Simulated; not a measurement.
# Pt(111) with 4 layers of random Pt-V, 2x2: scattering by chemical disorder

Wanted: resistance against the alloy's length, first Pt(111) with 4 layers of random Pt-V, 2x2.

Program: an electronic-structure code. Level of theory: plane-wave DFT, PBE, PAW files; ballistic transport by layer matching (Landauer), zero bias; PAW set soft_1. Results are calculated unless marked as measured.

### Step 1. The structure

The cell holds 40 atoms: 36 Pt and 4 V. Its edges and angles: a = 5.546 Å, b = 5.546 Å, c = 22.699 Å, α = 93.5°, β = 86.5°, γ = 120.0°. It derives from Pt. Regions: lead, 24 atoms (24 Pt); scattering region, 16 atoms (4 V and 12 Pt). The structure is stacked along c, and the current runs across the ab planes.

### Step 2. With 4 alloy layers

In 4 layers a share of 0.25 of the sites is given to V at random. The layers about the cell's end stay perfect and serve as the lead. Disorder leaves little or no symmetry, which makes such runs dear. Energies from -0.05 to 0.05 eV in steps of 0.05 eV are too few for the program's thermal sum, so it prints no conductance; for a metal the transmission near the Fermi level serves, at a fraction of the cost.

Input file input.yaml:

```yaml
crystal:
  lattice:
    - [5.5462627489, 0.0, 0.0]
    - [-2.7731313745, 4.8032044366, 0.0]
    - [1.3865656872, -0.8005340728, 22.6425228571]
  atoms:
    - { symbol: Pt, position: [0.9916666667, 0.0083333333, 0.05] }
    - { symbol: Pt, position: [0.9916666667, 0.5083333333, 0.05] }
    - { symbol: Pt, position: [0.4916666667, 0.0083333333, 0.05] }
    - { symbol: Pt, position: [0.4916666667, 0.5083333333, 0.05] }
    - { symbol: Pt, position: [0.1416666667, 0.3583333333, 0.15] }
    - { symbol: Pt, position: [0.1416666667, 0.8583333333, 0.15] }
    - { symbol: Pt, position: [0.6416666667, 0.3583333333, 0.15] }
    - { symbol: Pt, position: [0.6416666667, 0.8583333333, 0.15] }
    - { symbol: Pt, position: [0.2916666667, 0.2083333333, 0.25] }
    - { symbol: Pt, position: [0.2916666667, 0.7083333333, 0.25] }
    - { symbol: Pt, position: [0.7916666667, 0.2083333333, 0.25] }
    - { symbol: Pt, position: [0.7916666667, 0.7083333333, 0.25] }
    - { symbol: V, position: [0.9416666667, 0.0583333333, 0.35] }
    - { symbol: Pt, position: [0.9416666667, 0.5583333333, 0.35] }
    - { symbol: Pt, position: [0.4416666667, 0.0583333333, 0.35] }
    - { symbol: Pt, position: [0.4416666667, 0.5583333333, 0.35] }
    - { symbol: Pt, position: [0.0916666667, 0.4083333333, 0.45] }
    - { symbol: Pt, position: [0.0916666667, 0.9083333333, 0.45] }
    - { symbol: V, position: [0.5916666667, 0.4083333333, 0.45] }
    - { symbol: Pt, position: [0.5916666667, 0.9083333333, 0.45] }
    - { symbol: Pt, position: [0.2416666667, 0.2583333333, 0.55] }
    - { symbol: Pt, position: [0.2416666667, 0.7583333333, 0.55] }
    - { symbol: Pt, position: [0.7416666667, 0.2583333333, 0.55] }
    - { symbol: Pt, position: [0.7416666667, 0.7583333333, 0.55] }
    - { symbol: V, position: [0.8916666667, 0.1083333333, 0.65] }
    - { symbol: Pt, position: [0.8916666667, 0.6083333333, 0.65] }
    - { symbol: Pt, position: [0.3916666667, 0.1083333333, 0.65] }
    - { symbol: V, position: [0.3916666667, 0.6083333333, 0.65] }
    - { symbol: Pt, position: [0.0416666667, 0.4583333333, 0.75] }
    - { symbol: Pt, position: [0.0416666667, 0.9583333333, 0.75] }
    - { symbol: Pt, position: [0.5416666667, 0.4583333333, 0.75] }
    - { symbol: Pt, position: [0.5416666667, 0.9583333333, 0.75] }
    - { symbol: Pt, position: [0.1916666667, 0.3083333333, 0.85] }
    - { symbol: Pt, position: [0.1916666667, 0.8083333333, 0.85] }
    - { symbol: Pt, position: [0.6916666667, 0.3083333333, 0.85] }
    - { symbol: Pt, position: [0.6916666667, 0.8083333333, 0.85] }
    - { symbol: Pt, position: [0.8416666667, 0.1583333333, 0.95] }
    - { symbol: Pt, position: [0.8416666667, 0.6583333333, 0.95] }
    - { symbol: Pt, position: [0.3416666667, 0.1583333333, 0.95] }
    - { symbol: Pt, position: [0.3416666667, 0.6583333333, 0.95] }
kpoints:
  mp_grid: { grid: [5, 5, 1] }
hamiltonian:
  xc: pbe
  pseudopotentials: { kind: paw, paw: { folder: soft_1 } }
scf:
  occupations: { method: fermi_dirac, width: 0.1 }
output:
  transmission:
    leads: [[0, 4]]
    kmesh: [10, 10]
    e_range: [-0.05, 0.05]
    de: 0.05
  write_potential: true
  write_density: true
  volumetric_format: npy
```

Launch:

```bash
> dft run input.yaml --threads 4 --pin off --max-ram 15360MiB --backend cpu --events-out ev --progress --plain --runs-dir out
```

Numbers of over 12 decimals in the logs are rounded to 6 here.

The program printed:

```text
Engine: dft, x86_64-unknown-linux-gnu
Pseudopotentials: kind: paw
Pseudopotential: Pt, paw, valence charge 18, recommended cutoff 420 eV (normal), soft_1/Pt.paw
Pseudopotential: V, paw, valence charge 13, recommended cutoff 420 eV (normal), soft_1/V.paw
Functional definition: PBE
  parameter kappa = 0.804
  parameter beta = 0.066725
  exchange = pbe_x(kappa = kappa, mu = beta*pi^2/3)
  correlation = pbe_c(beta = beta)
Crystal: 40 atoms, lattice volume = 603.193 Å³
Basis set: ecut = 420 eV, 11827 PW (Γ)
Bands: 420, of which v1, the nominal top of the filled ones, is band 350 counted from 1 (349 counted from 0)
Symmetry: 2 space group operations
Space group: Cm (ITA 8), of the structure as read, at distance tolerance 8.4e-5 Å
k-points: 9 of 25 (time reversal used)
Non-local potential: Pt, projectors of the file, l = 0: 3, l = 1: 2, l = 2: 2, l = 3: 1
Non-local potential: V, projectors of the file, l = 0: 3, l = 1: 2, l = 2: 3, l = 3: 1
PAW form: soft (Blöchl's): semilocal exchange-correlation on the pseudo side does not see the compensation charge
PAW one-centre angular grid: Pt, 590 points (default); XC on 64 Gauss nodes
PAW one-centre angular grid: V, 590 points (default); XC on 64 Gauss nodes
Initial density: superposition of atomic densities (chi_scale 0.1, normalization cell, long waves of neutral atoms (reshape's long-wave potential 5.28 eV rms, cloud 2.89 Å wide))
Initial wavefunctions: pseudopotential atomic-orbital guess
Functional: x = pbe(κ = 0.804, μ = 0.219515), c = pbe(β = 0.066725)
SCF iter   1: F=—  HF=-462660.545768 eV  |F-HF|=—  |Δ(HF+E_count)|=         —  Δρ=3.72e-1  dr2=4.86e3  ethr=3.10e-3  ⟨swp⟩=4.3  Hψ=10844  notcnv=0  defer=112
preconditioner: auto → Kerker (q_TF=auto, 2.797 Å⁻¹)  [metal: Δε(μ)=0.008 eV  Ē_g=7.250 eV  σ=0.100 eV  W_gap=0.02  n_scr=240 (ndim 8)  ℏωp=29.5 eV  f_vac=0.000  D(μ)=37.56/eV (n_scr^D=352)]
SCF iter   2: F=—  HF=-462588.187846 eV  |F-HF|=—  |Δ(HF+E_count)|=    7.24e1  Δρ=1.71e-1  dr2=3.32e2  ethr=3.10e-3  ⟨swp⟩=6.4  Hψ=10420  notcnv=0  defer=244
SCF iter   3: F=—  HF=-462556.790452 eV  |F-HF|=—  |Δ(HF+E_count)|=    3.14e1  Δρ=9.86e-2  dr2=8.50e1  ethr=3.10e-3  ⟨swp⟩=3.7  Hψ=8459  notcnv=0  defer=325
SCF iter   4: F=—  HF=-462586.226711 eV  |F-HF|=—  |Δ(HF+E_count)|=    2.94e1  Δρ=3.30e-1  dr2=3.45e3  ethr=3.10e-3  ⟨swp⟩=4.6  Hψ=11077  notcnv=0  defer=256  recentre
SCF iter   5: F=—  HF=-462546.474529 eV  |F-HF|=—  |Δ(HF+E_count)|=    3.98e1  Δρ=4.34e-2  dr2=6.75e1  ethr=3.10e-3  ⟨swp⟩=3.9  Hψ=8239  notcnv=0  defer=249
SCF iter   6: F=—  HF=-462547.038273 eV  |F-HF|=—  |Δ(HF+E_count)|=   5.64e-1  Δρ=6.06e-2  dr2=1.27e2  ethr=3.10e-3  ⟨swp⟩=2.3  Hψ=4077  notcnv=0  defer=248
SCF iter   7: F=—  HF=-462546.327998 eV  |F-HF|=—  |Δ(HF+E_count)|=   7.10e-1  Δρ=3.41e-2  dr2=3.39e1  ethr=3.10e-3  ⟨swp⟩=1.0  Hψ=3531  notcnv=0  defer=248
SCF iter   8: F=—  HF=-462545.993871 eV  |F-HF|=—  |Δ(HF+E_count)|=   3.34e-1  Δρ=1.81e-2  dr2=9.32e0  ethr=3.10e-3  ⟨swp⟩=2.0  Hψ=3602  notcnv=0  defer=248
SCF iter   9: F=—  HF=-462545.861409 eV  |F-HF|=—  |Δ(HF+E_count)|=   1.32e-1  Δρ=9.56e-3  dr2=3.06e0  ethr=1.33e-3  ⟨swp⟩=2.2  Hψ=3944  notcnv=0  defer=246
SCF iter  10: F=—  HF=-462545.835474 eV  |F-HF|=—  |Δ(HF+E_count)|=   2.59e-2  Δρ=4.73e-3  dr2=6.58e-1  ethr=4.37e-4  ⟨swp⟩=1.0  Hψ=3718  notcnv=0  defer=246
SCF iter  11: F=—  HF=-462545.824748 eV  |F-HF|=—  |Δ(HF+E_count)|=   1.07e-2  Δρ=2.23e-4  dr2=7.54e-4  ethr=9.39e-5  ⟨swp⟩=1.7  Hψ=3639  notcnv=0  defer=246
SCF iter  12: F=—  HF=-462545.824658 eV  |F-HF|=—  |Δ(HF+E_count)|=   9.00e-5  Δρ=6.81e-5  dr2=6.37e-5  ethr=1.08e-7  ⟨swp⟩=2.4  Hψ=6778  notcnv=0  defer=246
SCF iter  13: F=—  HF=-462545.823504 eV  |F-HF|=—  |Δ(HF+E_count)|=   1.15e-3  Δρ=1.84e-5  dr2=3.06e-5  ethr=9.10e-9  ⟨swp⟩=2.0  Hψ=5494  notcnv=0  defer=246
SCF iter  14: F=—  HF=-462545.823503 eV  |F-HF|=—  |Δ(HF+E_count)|=   7.85e-7  Δρ=1.30e-5  dr2=1.92e-5  ethr=4.37e-9  ⟨swp⟩=1.0  Hψ=3534  notcnv=0  defer=246
SCF iter  15: F=—  HF=-462545.823503 eV  |F-HF|=—  |Δ(HF+E_count)|=   1.46e-7  Δρ=3.81e-6  dr2=1.30e-6  ethr=2.74e-9  ⟨swp⟩=1.0  Hψ=3534  notcnv=0  defer=246
SCF iter  16: F=-462545.823503 eV  HF=-462545.823503 eV  |F-HF|=3.74e-8  |Δ(HF+E_count)|=   2.46e-8  Δρ=1.10e-6  dr2=3.89e-8  ethr=1.43e-11  ⟨swp⟩=7.4  Hψ=10899  notcnv=0
SCF 1 converged in 16 iterations: F = -462545.823503 eV  dr2 = 3.89e-8
  greatest PAW one-centre occupation: 1.000 electrons in one spin orbital (limit 2), on the Pt atom at site 26 (counted from 0), in its partial waves of l = 0
transmission: 124 of 1240 steps passed
transmission: 248 of 1240 steps passed
[...]
transmission: 1240 of 1240 steps passed
SCF converged after 16 iterations
Free energy (F): -462545.823503 eV
Harris-Foulkes:  -462545.823503 eV  (|F-HF|=3.74e-8)
Internal energy: -462543.914246 eV  (E = F + TS)
E sigma→0 (E₀):  -462544.868875 eV
Entropy (-TS):   -1.909257 eV (-47.731 meV/atom)
Fermi energy:    22.659581 eV
--- Per-component energies (eV) ---
  E_band       = -5482.261291
  E_kinetic    = 22669.501463
  E_local      = -57656.732550  (includes V_loc(G=0)·N_el)
  E_nonlocal   = 7651.499126
  E_hartree    = 22244.782464
  E_xc         = -8832.284427
  E_vxc        = -10363.500669  (∫ρ·V_xc dr)
  E_paw        = -345915.571059  (= ΣΔE_a)
  E_vpaw       = -12272.641161  (= ΣTr[D̂ρ^β])
  E_aug_tail   = 0.044152  (compensation charges beyond the density's cutoff)
  E_ewald      = -102705.153414
  E_smearing   = -1.909257  (= −TS)
  E_closure    = -0.000000  (closes the sum)
  Σ components = -462545.823503   (vs F -462545.823503, Δ=0.00e0)
--- Band table (eV; the first three rows and the last of 9) ---
  k-point 0: bands = [... 346 lower, 22.8319, 22.8414, 22.8488, 22.8986, 22.9174, 22.9337, 22.9513, 22.9672, ... 66 higher]
  k-point 1: bands = [... 346 lower, 22.5982, 22.6429, 22.6712, 22.7322, 22.8041, 22.8335, 22.8440, 22.9025, ... 66 higher]
  k-point 2: bands = [... 346 lower, 22.5874, 22.6158, 22.6413, 22.6528, 22.6865, 22.7149, 22.7513, 22.7701, ... 66 higher]
  k-point 8: bands = [... 346 lower, 22.5420, 22.6006, 22.6054, 22.6262, 22.6648, 22.6837, 22.7071, 22.7244, ... 66 higher]
--- Transmission ---
  basis      : 241 plane waves across, 40 finite elements along
  points     : 31, standing for a mesh of 10 x 10
  energies   : 3 from -0.050000 to 0.050000 eV about the Fermi level, 0.050000 eV apart; the leads are filled to 0.000000 eV, and channels, transmission and decay are at 0.000000 eV
  crystal 0  : Pt4, at the sites [0, 4], period 2.2643 Å, over 13.59 Å; its Hamiltonian steps by up to 39.7 meV: too much for a lead, lay more layers or, if its atoms are ordered, name the step of that order
    offset         : up to 0.0000 Å between an atom of the period and one for which it stands
    channels       : 6.790000e0 a spin
    conductance    : none, the energies end too early or step too widely for 300 K: set another output.transmission.e_range or a lower de, or, where they end at an eighth of basis.ecutwfc, a higher one
  junction   : crystal 0 to crystal 0, 0.70 to 21.08 Å
    transmission   : 1.803188e0 a spin
    conductance    : none, the energies end too early or step too widely for 300 K: set another output.transmission.e_range or a lower de, or, where they end at an eighth of basis.ecutwfc, a higher one
```

Wall time 5.9 min (4 threads of Intel Xeon Platinum 8375C at 2.90GHz (Ice Lake), shared host); peak memory 5.1 GiB.

In the SCF lines HF is the Harris–Foulkes energy and dr2 the Hartree energy of the density residual, in eV; the loop may stop once dr2 is under the threshold and the program's other checks hold. Hψ counts applications of the Hamiltonian.

This run has no spin polarisation, although V can carry a moment.

This step gave:

```
free energy                                    : -462545.8235 eV
energy at zero smearing                        : -462544.8689 eV
Fermi energy                                   : 22.66 eV
cell area                                      : 26.64 Å²
transmission per spin nearest the Fermi level  : 1.803
open channels per spin nearest the Fermi level : 6.79
step of the lead's potential                   : 39.7 meV
```

Per spin. Transmission, zone mean against energy, zero at the Fermi level:

```tsv
energy (eV)	transmission, zone mean
-0.0500	1.90
0.0000	1.80
0.0500	1.76
```

Per spin. Open channels, zone mean, lead against energy, zero at the Fermi level:

```tsv
energy (eV)	open channels, zone mean, lead
-0.0500	7.34
0.0000	6.79
0.0500	6.43
```

Transmission over k1 and k2. At 0.0000 eV from the Fermi level.

Values, 10 rows by 10 columns:
```
2.48 2.15 1.51 1.59 1.31 2.38 2.27 1.22 0.67 0.85
1.20 1.51 2.15 2.11 2.06 2.14 1.49 0.93 0.68 0.67
1.53 1.59 2.11 2.77 2.08 2.68 2.17 1.16 0.93 1.22
2.03 1.31 2.06 2.08 2.16 2.43 1.67 2.17 1.49 2.27
2.14 2.38 2.14 2.68 2.43 2.54 2.43 2.68 2.14 2.38
2.03 2.27 1.49 2.17 1.67 2.43 2.16 2.08 2.06 1.31
1.53 1.22 0.93 1.16 2.17 2.68 2.08 2.77 2.11 1.59
1.20 0.67 0.68 0.93 1.49 2.14 2.06 2.11 2.15 1.51
2.48 0.85 0.67 1.22 2.27 2.38 1.31 1.59 1.51 2.15
1.24 2.48 1.20 1.53 2.03 2.14 2.03 1.53 1.20 2.48
```
Columns: k1 (b1) from -0.5 to 0.4; rows upwards: k2 (b2) from -0.5 to 0.4.

Open channels over k1 and k2. At 0.0000 eV from the Fermi level.

Ten even steps from '_' (3.0) to '@' (10.0):
```
@@##++==++##@@..__..
==++##====##++==____
======%%..%%======..
@@++==..%%%%..==++@@
==####%%%%++%%%%####
@@@@++==..%%%%..==++
==..======%%..%%====
==____==++##====##++
@@..__..@@##++==++##
==@@====@@==@@====@@
```
Columns: k1 (b1) from -0.5 to 0.4; rows upwards: k2 (b2) from -0.5 to 0.4.

Over the solved energies the transmission per spin lies between 1.76 and 1.90, out of 6.85 channels of the lead on average (up to 7.34). The log calls the step of a lead's potential too much.

### Step 3. With 8 alloy layers

In 8 layers a share of 0.25 of the sites is given to V at random. A fresh draw is used; the growth of the resistance with length is what counts.

System of this step: Pt(111) with 8 layers of random Pt-V, 2x2. The cell holds 56 atoms: 48 Pt and 8 V. Cell: a = 5.546 Å, b = 5.546 Å, c = 31.740 Å, α = 87.5°, β = 92.5°, γ = 120.0°. It derives from Pt. Regions: lead, 24 atoms (24 Pt); scattering region, 32 atoms (24 Pt and 8 V). The structure is stacked along c, and the current runs across the ab planes.

Input file input.yaml:

```yaml
crystal:
  lattice:
    - [5.5462627489, 0.0, 0.0]
    - [-2.7731313745, 4.8032044366, 0.0]
    - [-1.3865656872, 0.8005340728, 31.6995319999]
  atoms:
    - { symbol: Pt, position: [0.005952381, 0.994047619, 0.0357142857] }
    - { symbol: Pt, position: [0.005952381, 0.494047619, 0.0357142857] }
    - { symbol: Pt, position: [0.505952381, 0.994047619, 0.0357142857] }
    - { symbol: Pt, position: [0.505952381, 0.494047619, 0.0357142857] }
    - { symbol: Pt, position: [0.1845238095, 0.3154761905, 0.1071428571] }
    - { symbol: Pt, position: [0.1845238095, 0.8154761905, 0.1071428571] }
    - { symbol: Pt, position: [0.6845238095, 0.3154761905, 0.1071428571] }
    - { symbol: Pt, position: [0.6845238095, 0.8154761905, 0.1071428571] }
    - { symbol: Pt, position: [0.3630952381, 0.1369047619, 0.1785714286] }
    - { symbol: Pt, position: [0.3630952381, 0.6369047619, 0.1785714286] }
    - { symbol: Pt, position: [0.8630952381, 0.1369047619, 0.1785714286] }
    - { symbol: Pt, position: [0.8630952381, 0.6369047619, 0.1785714286] }
    - { symbol: Pt, position: [0.0416666667, 0.9583333333, 0.25] }
    - { symbol: Pt, position: [0.0416666667, 0.4583333333, 0.25] }
    - { symbol: Pt, position: [0.5416666667, 0.9583333333, 0.25] }
    - { symbol: Pt, position: [0.5416666667, 0.4583333333, 0.25] }
    - { symbol: Pt, position: [0.2202380952, 0.2797619048, 0.3214285714] }
    - { symbol: Pt, position: [0.2202380952, 0.7797619048, 0.3214285714] }
    - { symbol: Pt, position: [0.7202380952, 0.2797619048, 0.3214285714] }
    - { symbol: Pt, position: [0.7202380952, 0.7797619048, 0.3214285714] }
    - { symbol: Pt, position: [0.3988095238, 0.1011904762, 0.3928571429] }
    - { symbol: V, position: [0.3988095238, 0.6011904762, 0.3928571429] }
    - { symbol: Pt, position: [0.8988095238, 0.1011904762, 0.3928571429] }
    - { symbol: Pt, position: [0.8988095238, 0.6011904762, 0.3928571429] }
    - { symbol: V, position: [0.0773809524, 0.9226190476, 0.4642857143] }
    - { symbol: Pt, position: [0.0773809524, 0.4226190476, 0.4642857143] }
    - { symbol: Pt, position: [0.5773809524, 0.9226190476, 0.4642857143] }
    - { symbol: V, position: [0.5773809524, 0.4226190476, 0.4642857143] }
    - { symbol: V, position: [0.255952381, 0.244047619, 0.5357142857] }
    - { symbol: Pt, position: [0.255952381, 0.744047619, 0.5357142857] }
    - { symbol: Pt, position: [0.755952381, 0.244047619, 0.5357142857] }
    - { symbol: Pt, position: [0.755952381, 0.744047619, 0.5357142857] }
    - { symbol: Pt, position: [0.4345238095, 0.0654761905, 0.6071428571] }
    - { symbol: Pt, position: [0.4345238095, 0.5654761905, 0.6071428571] }
    - { symbol: Pt, position: [0.9345238095, 0.0654761905, 0.6071428571] }
    - { symbol: Pt, position: [0.9345238095, 0.5654761905, 0.6071428571] }
    - { symbol: Pt, position: [0.1130952381, 0.8869047619, 0.6785714286] }
    - { symbol: V, position: [0.1130952381, 0.3869047619, 0.6785714286] }
    - { symbol: Pt, position: [0.6130952381, 0.8869047619, 0.6785714286] }
    - { symbol: Pt, position: [0.6130952381, 0.3869047619, 0.6785714286] }
    - { symbol: V, position: [0.2916666667, 0.2083333333, 0.75] }
    - { symbol: Pt, position: [0.2916666667, 0.7083333333, 0.75] }
    - { symbol: V, position: [0.7916666667, 0.2083333333, 0.75] }
    - { symbol: V, position: [0.7916666667, 0.7083333333, 0.75] }
    - { symbol: Pt, position: [0.4702380952, 0.0297619048, 0.8214285714] }
    - { symbol: Pt, position: [0.4702380952, 0.5297619048, 0.8214285714] }
    - { symbol: Pt, position: [0.9702380952, 0.0297619048, 0.8214285714] }
    - { symbol: Pt, position: [0.9702380952, 0.5297619048, 0.8214285714] }
    - { symbol: Pt, position: [0.1488095238, 0.8511904762, 0.8928571429] }
    - { symbol: Pt, position: [0.1488095238, 0.3511904762, 0.8928571429] }
    - { symbol: Pt, position: [0.6488095238, 0.8511904762, 0.8928571429] }
    - { symbol: Pt, position: [0.6488095238, 0.3511904762, 0.8928571429] }
    - { symbol: Pt, position: [0.3273809524, 0.1726190476, 0.9642857143] }
    - { symbol: Pt, position: [0.3273809524, 0.6726190476, 0.9642857143] }
    - { symbol: Pt, position: [0.8273809524, 0.1726190476, 0.9642857143] }
    - { symbol: Pt, position: [0.8273809524, 0.6726190476, 0.9642857143] }
kpoints:
  mp_grid: { grid: [5, 5, 1] }
hamiltonian:
  xc: pbe
  pseudopotentials: { kind: paw, paw: { folder: soft_1 } }
scf:
  occupations: { method: fermi_dirac, width: 0.1 }
output:
  transmission:
    leads: [[0, 4]]
    kmesh: [10, 10]
    e_range: [-0.05, 0.05]
    de: 0.05
  write_potential: true
  write_density: true
  volumetric_format: npy
```

The program printed:

```text
[...]
Crystal: 56 atoms, lattice volume = 844.470 Å³
Basis set: ecut = 420 eV, 16521 PW (Γ)
Bands: 581, of which v1, the nominal top of the filled ones, is band 484 counted from 1 (483 counted from 0)
Symmetry: 1 space group operations
[...]
k-points: 13 of 25 (time reversal used)
[...]
SCF iter   1: F=—  HF=-624746.641879 eV  |F-HF|=—  |Δ(HF+E_count)|=         —  Δρ=4.40e-1  dr2=1.58e4  ethr=3.10e-3  ⟨swp⟩=5.0  Hψ=22022  notcnv=0  defer=185
[...]
SCF iter  16: F=-624495.417954 eV  HF=-624495.417954 eV  |F-HF|=2.90e-8  |Δ(HF+E_count)|=   1.86e-9  Δρ=4.29e-7  dr2=2.93e-8  ethr=1.03e-11  ⟨swp⟩=7.9  Hψ=22720  notcnv=0
SCF 1 converged in 16 iterations: F = -624495.417954 eV  dr2 = 2.93e-8
[...]
transmission: 300 of 2964 steps passed
transmission: 594 of 2964 steps passed
[...]
transmission: 2964 of 2964 steps passed
SCF converged after 16 iterations
Free energy (F): -624495.417954 eV
[...]
Internal energy: -624492.765469 eV  (E = F + TS)
E sigma→0 (E₀):  -624494.091711 eV
Entropy (-TS):   -2.652485 eV (-47.366 meV/atom)
Fermi energy:    22.287093 eV
[...]
--- Band table (eV; the first three rows and the last of 13) ---
  k-point 0: bands = [... 480 lower, 22.4563, 22.4609, 22.5030, 22.5104, 22.5179, 22.5469, 22.5713, 22.5879, ... 93 higher]
  k-point 1: bands = [... 480 lower, 22.2537, 22.2647, 22.2933, 22.3178, 22.3393, 22.4120, 22.4220, 22.4650, ... 93 higher]
  k-point 2: bands = [... 480 lower, 22.2214, 22.2491, 22.2680, 22.2778, 22.3074, 22.3370, 22.3494, 22.3831, ... 93 higher]
  k-point 12: bands = [... 480 lower, 22.1591, 22.1915, 22.2259, 22.2611, 22.2901, 22.3030, 22.3248, 22.3623, ... 93 higher]
--- Transmission ---
  basis      : 241 plane waves across, 57 finite elements along
  points     : 52, standing for a mesh of 10 x 10
[...]
channels       : 6.890000e0 a spin
[...]
junction   : crystal 0 to crystal 0, 2.96 to 32.40 Å
    transmission   : 1.370910e0 a spin
[...]
```

The job ended after 16 min (4 threads; peak memory 9.5 GiB).

Numbers from this step:

```
free energy                                    : -624495.4180 eV
energy at zero smearing                        : -624494.0917 eV
Fermi energy                                   : 22.29 eV
transmission per spin nearest the Fermi level  : 1.371
open channels per spin nearest the Fermi level : 6.89
step of the lead's potential                   : 24.8 meV
```

Per spin. The transmission, zone mean by energy, zero at the Fermi level:

```tsv
energy (eV)	transmission, zone mean
-0.0500	1.42
0.0000	1.37
0.0500	1.42
```

Over the solved energies the transmission per spin lies between 1.37 and 1.42, out of 6.73 channels of the lead on average (up to 7.04).

(Continued in part 2 of 2.)

[Logs are printed without paths, hosts, clocks, repeated set-up lines and the standing remarks that a program may print on its own settings, such as how far it seeks lower states.]

[Hosts, paths, dates, database ids (printed as entryN), source tags and the programs' standing remarks are cut or masked in the printed files.]
